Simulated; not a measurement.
# MoSeS (2H monolayer (Janus)): the G0W0 gap against the k mesh

Aim: the G0W0 gap of MoSeS (2H monolayer (Janus)) on a series of meshes, at fixed bands and cutoff.

Calculated with an electronic-structure code; G0W0 on PBE, plane waves, PAW; PAW set soft_1.

## 1. Starting point

The cell holds 3 atoms: 1 Mo, 1 S and 1 Se. Its edges and angles: a = 3.252 Å, b = 3.252 Å, c = 29.700 Å, α = 90.0°, β = 90.0°, γ = 120.0°. Vacuum lies along c.

The structure was relaxed with PBE. The runs that relaxed it are not among those shown. The Coulomb interaction is cut off across the vacuum.

## 2. The 3×3×1 mesh

Now the one-shot GW correction: screening in the RPA, then the self-energy of the levels asked for. This step takes PAW set soft_1 files.

Input file input.yaml:

```yaml
crystal:
  lattice:
    - [3.2515925541, 0.0, 0.0]
    - [-1.625796277, 2.8159617546, 0.0]
    - [0.0, 0.0, 29.7]
  atoms:
    - { symbol: Mo, position: [0.3333333333, 0.6666666667, 0.5029576217] }
    - { symbol: S, position: [0.6666666667, 0.3333333333, 0.554386657] }
    - { symbol: Se, position: [0.6666666667, 0.3333333333, 0.445613343] }
  periodic: [true, true, false]
kpoints:
  mp_grid: { grid: [3, 3, 1] }
hamiltonian:
  xc: pbe
  pseudopotentials: { kind: paw, paw: { folder: soft_1 } }
scf:
  occupations: { method: fixed }
gw:
  n_empty_bands: 245
  ecut_chi: 54.0
  qp_bands: [v2, c2]
  qp_kpoints: band_edges
  screening: { model: contour_deformation }
```

On the command line:

```sh
$ dft run input.yaml --threads 4 --pin off --max-ram 17510MiB --backend cpu --events-out ev --progress --plain --runs-dir out
```

Numbers of over 12 decimals in the logs are rounded to 6 here.

The log of the run:

```text
Engine: dft, aarch64-unknown-linux-gnu
Pseudopotentials: kind: paw
Pseudopotential: Mo, paw, valence charge 14, recommended cutoff 420 eV (normal), soft_1/Mo.paw
Pseudopotential: S, paw, valence charge 6, recommended cutoff 420 eV (normal), soft_1/S.paw
Pseudopotential: Se, paw, valence charge 16, recommended cutoff 420 eV (normal), soft_1/Se.paw
Functional definition: PBE
  parameter kappa = 0.804
  parameter beta = 0.066725
  exchange = pbe_x(kappa = kappa, mu = beta*pi^2/3)
  correlation = pbe_c(beta = beta)
Crystal: 3 atoms, lattice volume = 271.944 Å³
Basis set: ecut = 420 eV, 5427 PW (Γ)
Bands: 22, of which v1, the nominal top of the filled ones, is band 18 counted from 1 (17 counted from 0)
Symmetry: 6 space group operations
Space group: P3m1 (ITA 156), of the structure as read, at distance tolerance 6.5e-5 Å
k-points: 3 of 9 (time reversal used)
Non-local potential: Mo, projectors of the file, l = 0: 3, l = 1: 2, l = 2: 2, l = 3: 1
Non-local potential: S, projectors of the file, l = 0: 2, l = 1: 2, l = 2: 1
Non-local potential: Se, projectors of the file, l = 0: 2, l = 1: 2, l = 2: 3, l = 3: 1
PAW form: soft (Blöchl's): semilocal exchange-correlation on the pseudo side does not see the compensation charge
PAW one-centre angular grid: Mo, 590 points (default); XC on 64 Gauss nodes
PAW one-centre angular grid: S, 110 points (default); XC on 64 Gauss nodes
PAW one-centre angular grid: Se, 590 points (default); XC on 64 Gauss nodes
Initial density: superposition of atomic densities (neutral atoms: chi_scale 0, normalization atom)
Initial wavefunctions: pseudopotential atomic-orbital guess
Functional: x = pbe(κ = 0.804, μ = 0.219515), c = pbe(β = 0.066725)
SCF iter   1: F=—  HF=-11330.788546 eV  |F-HF|=—  |Δ(HF+E_count)|=         —  Δρ=3.57e-2  dr2=5.45e0  ethr=3.10e-3  ⟨swp⟩=7.7  Hψ=384  notcnv=0  defer=4
preconditioner: auto → Resta (q_TF=auto, 1.948 Å⁻¹)  ε∞=2.2  [insulator: Δε(μ)=1.742 eV  Ē_g=8.600 eV  n_scr=18 (ndim 8)  ℏωp=9.6 eV  f_vac=0.758  ε∞_Penn≈2.2  vacuum switching on, ρ_ref=5.4e-3 e/Å³]
SCF iter   2: F=—  HF=-11330.504657 eV  |F-HF|=—  |Δ(HF+E_count)|=   2.84e-1  Δρ=2.95e-2  dr2=7.56e0  ethr=3.10e-3  ⟨swp⟩=5.0  Hψ=211  notcnv=0  defer=3
SCF iter   3: F=—  HF=-11329.658955 eV  |F-HF|=—  |Δ(HF+E_count)|=   8.46e-1  Δρ=1.09e-2  dr2=3.48e-1  ethr=3.10e-3  ⟨swp⟩=6.0  Hψ=200  notcnv=0  defer=6
SCF iter   4: F=—  HF=-11329.591966 eV  |F-HF|=—  |Δ(HF+E_count)|=   6.70e-2  Δρ=2.97e-3  dr2=3.75e-2  ethr=9.66e-4  ⟨swp⟩=3.7  Hψ=148  notcnv=0  defer=6
SCF iter   5: F=—  HF=-11329.600137 eV  |F-HF|=—  |Δ(HF+E_count)|=   8.17e-3  Δρ=2.15e-3  dr2=1.27e-1  ethr=1.04e-4  ⟨swp⟩=5.0  Hψ=123  notcnv=0  defer=6  recentre
SCF iter   6: F=—  HF=-11329.589367 eV  |F-HF|=—  |Δ(HF+E_count)|=   1.08e-2  Δρ=4.77e-4  dr2=7.35e-4  ethr=1.04e-4  ⟨swp⟩=4.0  Hψ=94  notcnv=0  defer=6
SCF iter   7: F=—  HF=-11329.589684 eV  |F-HF|=—  |Δ(HF+E_count)|=   3.18e-4  Δρ=2.49e-4  dr2=2.89e-4  ethr=2.04e-6  ⟨swp⟩=3.7  Hψ=170  notcnv=0  defer=6
SCF iter   8: F=—  HF=-11329.589655 eV  |F-HF|=—  |Δ(HF+E_count)|=   2.90e-5  Δρ=9.64e-5  dr2=2.90e-5  ethr=8.03e-7  ⟨swp⟩=1.7  Hψ=84  notcnv=0  defer=4
SCF iter   9: F=—  HF=-11329.589656 eV  |F-HF|=—  |Δ(HF+E_count)|=   8.73e-7  Δρ=1.46e-5  dr2=9.89e-7  ethr=8.05e-8  ⟨swp⟩=3.0  Hψ=101  notcnv=0  defer=5
SCF iter  10: F=-11329.589656 eV  HF=-11329.589656 eV  |F-HF|=6.86e-8  |Δ(HF+E_count)|=   2.43e-7  Δρ=4.11e-6  dr2=8.87e-8  ethr=2.78e-10  ⟨swp⟩=10.0  Hψ=485  notcnv=0
SCF 1 converged in 10 iterations: F = -11329.589656 eV  dr2 = 8.87e-8
[...]
NSCF: frozen V_eff on 3 k-points
G₀W₀ screening: q 1/3
[... further progress lines ...]
NSCF: frozen V_eff on 1 k-points
SCF converged after 10 iterations
Free energy (F): -11329.589656 eV
Harris-Foulkes:  -11329.589656 eV  (|F-HF|=6.86e-8)
Internal energy: -11329.589656 eV  (E = F + TS)
E sigma→0 (E₀):  -11329.589656 eV
Fermi energy:    -5.579913 eV
--- Per-component energies (eV) ---
  E_band       = -1097.288414
  E_kinetic    = 637.940008
  E_local      = -79762.846305  (includes V_loc(G=0)·N_el)
  E_nonlocal   = -171.346916
  E_hartree    = 39474.405287
  E_xc         = -350.152889
  E_vxc        = -392.716558  (∫ρ·V_xc dr)
  E_paw        = -5950.268881  (= ΣΔE_a)
  E_vpaw       = -357.138625  (= ΣTr[D̂ρ^β])
  E_aug_tail   = -0.000329  (compensation charges beyond the density's cutoff)
  E_ewald      = 34792.680369
  E_smearing   = -0.000000  (= −TS)
  E_closure    = 0.000000  (closes the sum)
  Σ components = -11329.589656   (vs F -11329.589656, Δ=0.00e0)
--- Band table (eV) ---
  k-point 0: bands = [... 14 lower, -7.5636, -6.8324, -6.8324, -5.6358, -2.8415, -2.8415, -2.5326, -2.5326]
  k-point 1: bands = [... 14 lower, -8.3115, -7.3420, -6.7556, -6.4938, -3.5393, -3.4637, -2.3766, -1.6604]
  k-point 2: bands = [... 14 lower, -9.0904, -8.5604, -7.7468, -5.5799, -4.0491, -2.7963, -2.2716, -1.0262]
--- G₀W₀: contour deformation, 7 samples at zero and on the imaginary axis and 1 off it, 9 q-points, 245 empty bands' worth ---
  eigenvalues of the whole cell's RPA ε∞ on this k-mesh (on a slab, of 1 + 4πα/V) = 1.1738, 4.9381, 4.9381; static W/v taken at q = 0 is 0.406065
  bands read: the sum over 263 bands ends inside a degenerate multiplet in 1 slot, whose members it reads at an even weight; the widest, k=0: bands 263 to 264 (counted from 1) at 1/2 each
  gw.qp_kpoints: band_edges: 3 of 3 stored k-points solved, in 1 pass; an edge of the gap read off the rows below is read off those points alone
    ik  band        ε_KS         Σx   Σc(E_QP)       V_xc       Z   E_QP_lin       E_QP  E_QP is
     0    17     -6.8324   -20.2648     1.8096   -18.6944  0.6878    -6.5957    -6.5932  root
     0    18     -5.6358   -18.4142     1.0883   -17.5086  0.6893    -5.4544    -5.4531  root
     0    19     -2.8415   -13.6676    -4.0440   -18.4370  0.6885    -2.0804    -2.1161  root
     0    20     -2.8415   -13.6676    -4.0440   -18.4370  0.6885    -2.0804    -2.1161  root
     1    17     -6.7556   -19.2542     2.1654   -17.1745  0.6880    -6.6704    -6.6700  root
     1    18     -6.4938   -18.6280     1.5619   -17.1826  0.6815    -6.3780    -6.3773  root
     1    19     -3.5393   -14.0151    -4.0185   -18.6898  0.6858    -2.8548    -2.8831  root
     1    20     -3.4637   -15.2305    -4.0418   -20.0421  0.6813    -2.6530    -2.6939  root
     2    17     -7.7468   -19.5421     2.7744   -16.7932  0.6673    -7.7214    -7.7213  root
     2    18     -5.5799   -19.5132     1.0991   -18.6645  0.6861    -5.3319    -5.3295  root
     2    19     -4.0491   -15.3639    -4.1999   -20.3572  0.6793    -3.2124    -3.2557  root
     2    20     -2.7963   -13.0406    -4.2401   -17.9346  0.6922    -2.1143    -2.1423  root
```

Elapsed: 18 s, on 4 threads of Arm Neoverse V1, shared host; peak memory 1.5 GiB; 69 s of CPU time.

Numbers from this step:

```
bands summed                                 : 263
plane waves in the screening matrix          : 209
q-points in the mesh                         : 9
G0W0 gap on the mesh                         : 2.074 eV
k of the valence top                         : 0.3333, 0.3333, 0
k of the conduction bottom                   : 0.3333, 0.3333, 0
starting gap on the mesh                     : 1.531 eV
Z at the valence top                         : 0.6861
Z at the conduction bottom                   : 0.6793
least direct G0W0 gap on the computed points : 2.074 eV
```

The gap on the mesh goes from 1.53 eV to 2.07 eV, a correction of +0.54 eV. Between the two edge states, bare exchange in place of the xc potential would open the gap by 5.84 eV, and correlation takes back 5.30 eV.

## 3. The 6×6×1 mesh

Only the mesh changes. It samples the long-range screening, which converges on its own terms.

Changes to input.yaml since step 2:

```diff
@@ -11,3 +11,3 @@
 kpoints:
-  mp_grid: { grid: [3, 3, 1] }
+  mp_grid: { grid: [6, 6, 1] }
 hamiltonian:
```

The log of the run:

```text
[...]
Crystal: 3 atoms, lattice volume = 271.944 Å³
Basis set: ecut = 420 eV, 5427 PW (Γ)
Bands: 22, of which v1, the nominal top of the filled ones, is band 18 counted from 1 (17 counted from 0)
[... 1 set-up line as in the run before ...]
[...]
k-points: 7 of 36 (time reversal used)
[...]
SCF iter   1: F=—  HF=-11330.821038 eV  |F-HF|=—  |Δ(HF+E_count)|=         —  Δρ=3.67e-2  dr2=5.83e0  ethr=3.10e-3  ⟨swp⟩=7.6  Hψ=908  notcnv=0  defer=12
[...]
SCF iter  10: F=-11329.538306 eV  HF=-11329.538306 eV  |F-HF|=6.30e-8  |Δ(HF+E_count)|=   9.22e-8  Δρ=4.62e-6  dr2=7.55e-8  ethr=2.78e-10  ⟨swp⟩=11.7  Hψ=1142  notcnv=0
SCF 1 converged in 10 iterations: F = -11329.538306 eV  dr2 = 7.55e-8
[...]
NSCF: frozen V_eff on 7 k-points
G₀W₀ screening: q 1/7
[... further progress lines ...]
SCF converged after 10 iterations
Free energy (F): -11329.538306 eV
[...]
0    17     -6.8458   -20.0897     1.4778   -18.7534  0.7135    -6.7049    -6.7043  root
     0    18     -5.6426   -18.4721     1.0129   -17.5408  0.7122    -5.5612    -5.5609  root
     0    19     -2.8445   -13.7877    -3.8121   -18.4306  0.7114    -1.9828    -2.0137  root
     0    20     -2.8445   -13.7877    -3.8121   -18.4306  0.7114    -1.9828    -2.0137  root
     1    17     -6.7722   -17.8564     2.0424   -15.6129  0.7217    -6.9746    -6.9732  root
     1    18     -5.8850   -18.9877     1.2329   -17.8497  0.7089    -5.7904    -5.7902  root
     1    19     -3.5227   -13.2807    -3.5687   -17.5884  0.7203    -2.7620    -2.7838  root
     1    20     -3.0863   -13.6794    -3.9519   -18.4681  0.7166    -2.2191    -2.2495  root
[...]
6    17     -7.7325   -19.6450     2.7217   -16.8247  0.6823    -7.8314    -7.8310  root
     6    18     -5.6562   -19.1025     0.5908   -18.7074  0.7128    -5.4614    -5.4606  root
     6    19     -4.0930   -16.0049    -3.4944   -20.3815  0.7086    -3.1817    -3.2108  root
     6    20     -2.8046   -12.9868    -4.1372   -17.9371  0.7146    -1.9613    -1.9915  root
[key lines of the parts left out:]
Fermi energy:    -5.642570 eV
```

Elapsed: 70 s, on 4 threads; peak memory 2 GiB; 4.4 min of CPU time.

This step gave:

```
bands summed                                 : 263
plane waves in the screening matrix          : 209
q-points in the mesh                         : 36
G0W0 gap on the mesh                         : 2.250 eV
k of the valence top                         : 0.3333, 0.3333, 0
k of the conduction bottom                   : 0.3333, 0.3333, 0
starting gap on the mesh                     : 1.550 eV
Z at the valence top                         : 0.7128
Z at the conduction bottom                   : 0.7086
least direct G0W0 gap on the computed points : 2.250 eV
```

Against the run with 3×3×1 mesh, 245 empty bands, screening to 54 eV, PAW set soft_1 files, the gap moves by +0.18 eV.

## 4. The 9×9×1 mesh

Changes to input.yaml since step 3:

```diff
@@ -11,3 +11,3 @@
 kpoints:
-  mp_grid: { grid: [6, 6, 1] }
+  mp_grid: { grid: [9, 9, 1] }
 hamiltonian:
```

The log of the run:

```text
[...]
Crystal: 3 atoms, lattice volume = 271.944 Å³
Basis set: ecut = 420 eV, 5427 PW (Γ)
Bands: 22, of which v1, the nominal top of the filled ones, is band 18 counted from 1 (17 counted from 0)
[... 1 set-up line as in the run before ...]
[...]
k-points: 12 of 81 (time reversal used)
[...]
1    20     -3.0255   -13.5784    -3.8111   -18.2013  0.7133    -2.1863    -2.2137  root
[...]
11    17     -7.7334   -19.6552     2.7167   -16.8245  0.6850    -7.8479    -7.8473  root
    11    18     -5.6579   -19.0229     0.5109   -18.7073  0.7164    -5.4634    -5.4626  root
    11    19     -4.0932   -16.0873    -3.4038   -20.3815  0.7124    -3.1774    -3.2028  root
    11    20     -2.8054   -12.9834    -4.1201   -17.9371  0.7174    -1.9428    -1.9718  root
[key lines of the parts left out:]
SCF converged after 10 iterations
Free energy (F): -11329.539360 eV
Fermi energy:    -5.642837 eV
```

Wall time 3.8 min (4 threads); peak memory 1.9 GiB; 14 min of CPU time.

This step gave:

| Property | Result |
| --- | --- |
| bands summed | 263 |
| plane waves in the screening matrix | 209 |
| G0W0 gap on the mesh | 2.260 eV |
| k of the valence top | 0.3333, 0.3333, 0 |
| k of the conduction bottom | 0.3333, 0.3333, 0 |
| starting gap on the mesh | 1.550 eV |
| least direct G0W0 gap on the computed points | 2.260 eV |

Against the run with 6×6×1 mesh, 245 empty bands, screening to 54 eV, PAW set soft_1 files, the gap moves by +0.010 eV.

## 5. The meshes together

Times are wall times on 4 threads of Arm Neoverse V1, shared host, good to a factor of about two.

```tsv
mesh	points	irreducible	start (eV)	G0W0 (eV)	shift (eV)	mean of 1 + 4πα/V (set by the cell height)	time
3×3×1	9	3	1.531	2.074	+0.543	3.68	18 s
6×6×1	36	7	1.550	2.250	+0.700	3.26	70 s
9×9×1	81	12	1.550	2.260	+0.710	3.19	3.8 min
```

## 6. Summary of results

- 3×3×1: 2.074 eV (shift +0.543)
- 6×6×1: 2.250 eV (shift +0.700)
- 9×9×1: 2.260 eV (shift +0.710)
- settings: PBE start, 245 empty bands, 54 eV

The shift is +0.54 eV on 3×3×1 and +0.71 eV on 9×9×1; the last step moves it by +0.010 eV. The mean of 1 + 4πα/V (set by the cell height) ranges from 3.19 to 3.68 and ends at 3.19; the coarsest mesh overstates it. On 9×9×1 the states that bound the G0W0 gap lie 1.565 eV apart in the start, so part of the shift is a change of edge. From 9 to 81 points the time grows 12-fold. Bands and cutoff are modest here, so the values stand off the basis limit. The mesh in the plane is coarse for a sheet; gap and any exciton binding can still move on denser ones. The many-body steps are scalar-relativistic: spin-orbit coupling is not in them.

[Paths, hosts, dates, memory and timing lines, banners, echoed tables and standing remarks are left out of the program output.]

[Logs are printed without paths, hosts, clocks, repeated set-up lines and the standing remarks that a program may print on its own settings, such as how far it seeks lower states.]

[Runs of the session that timed out or met a known fault of the program may be left out.]

[Cells called generated may have been cut or substituted from an entry of the Crystallography Open Database or the Materials Project.]

[Hosts, paths, dates, database ids (printed as entryN), source tags and the programs' standing remarks are cut or masked in the printed files.]
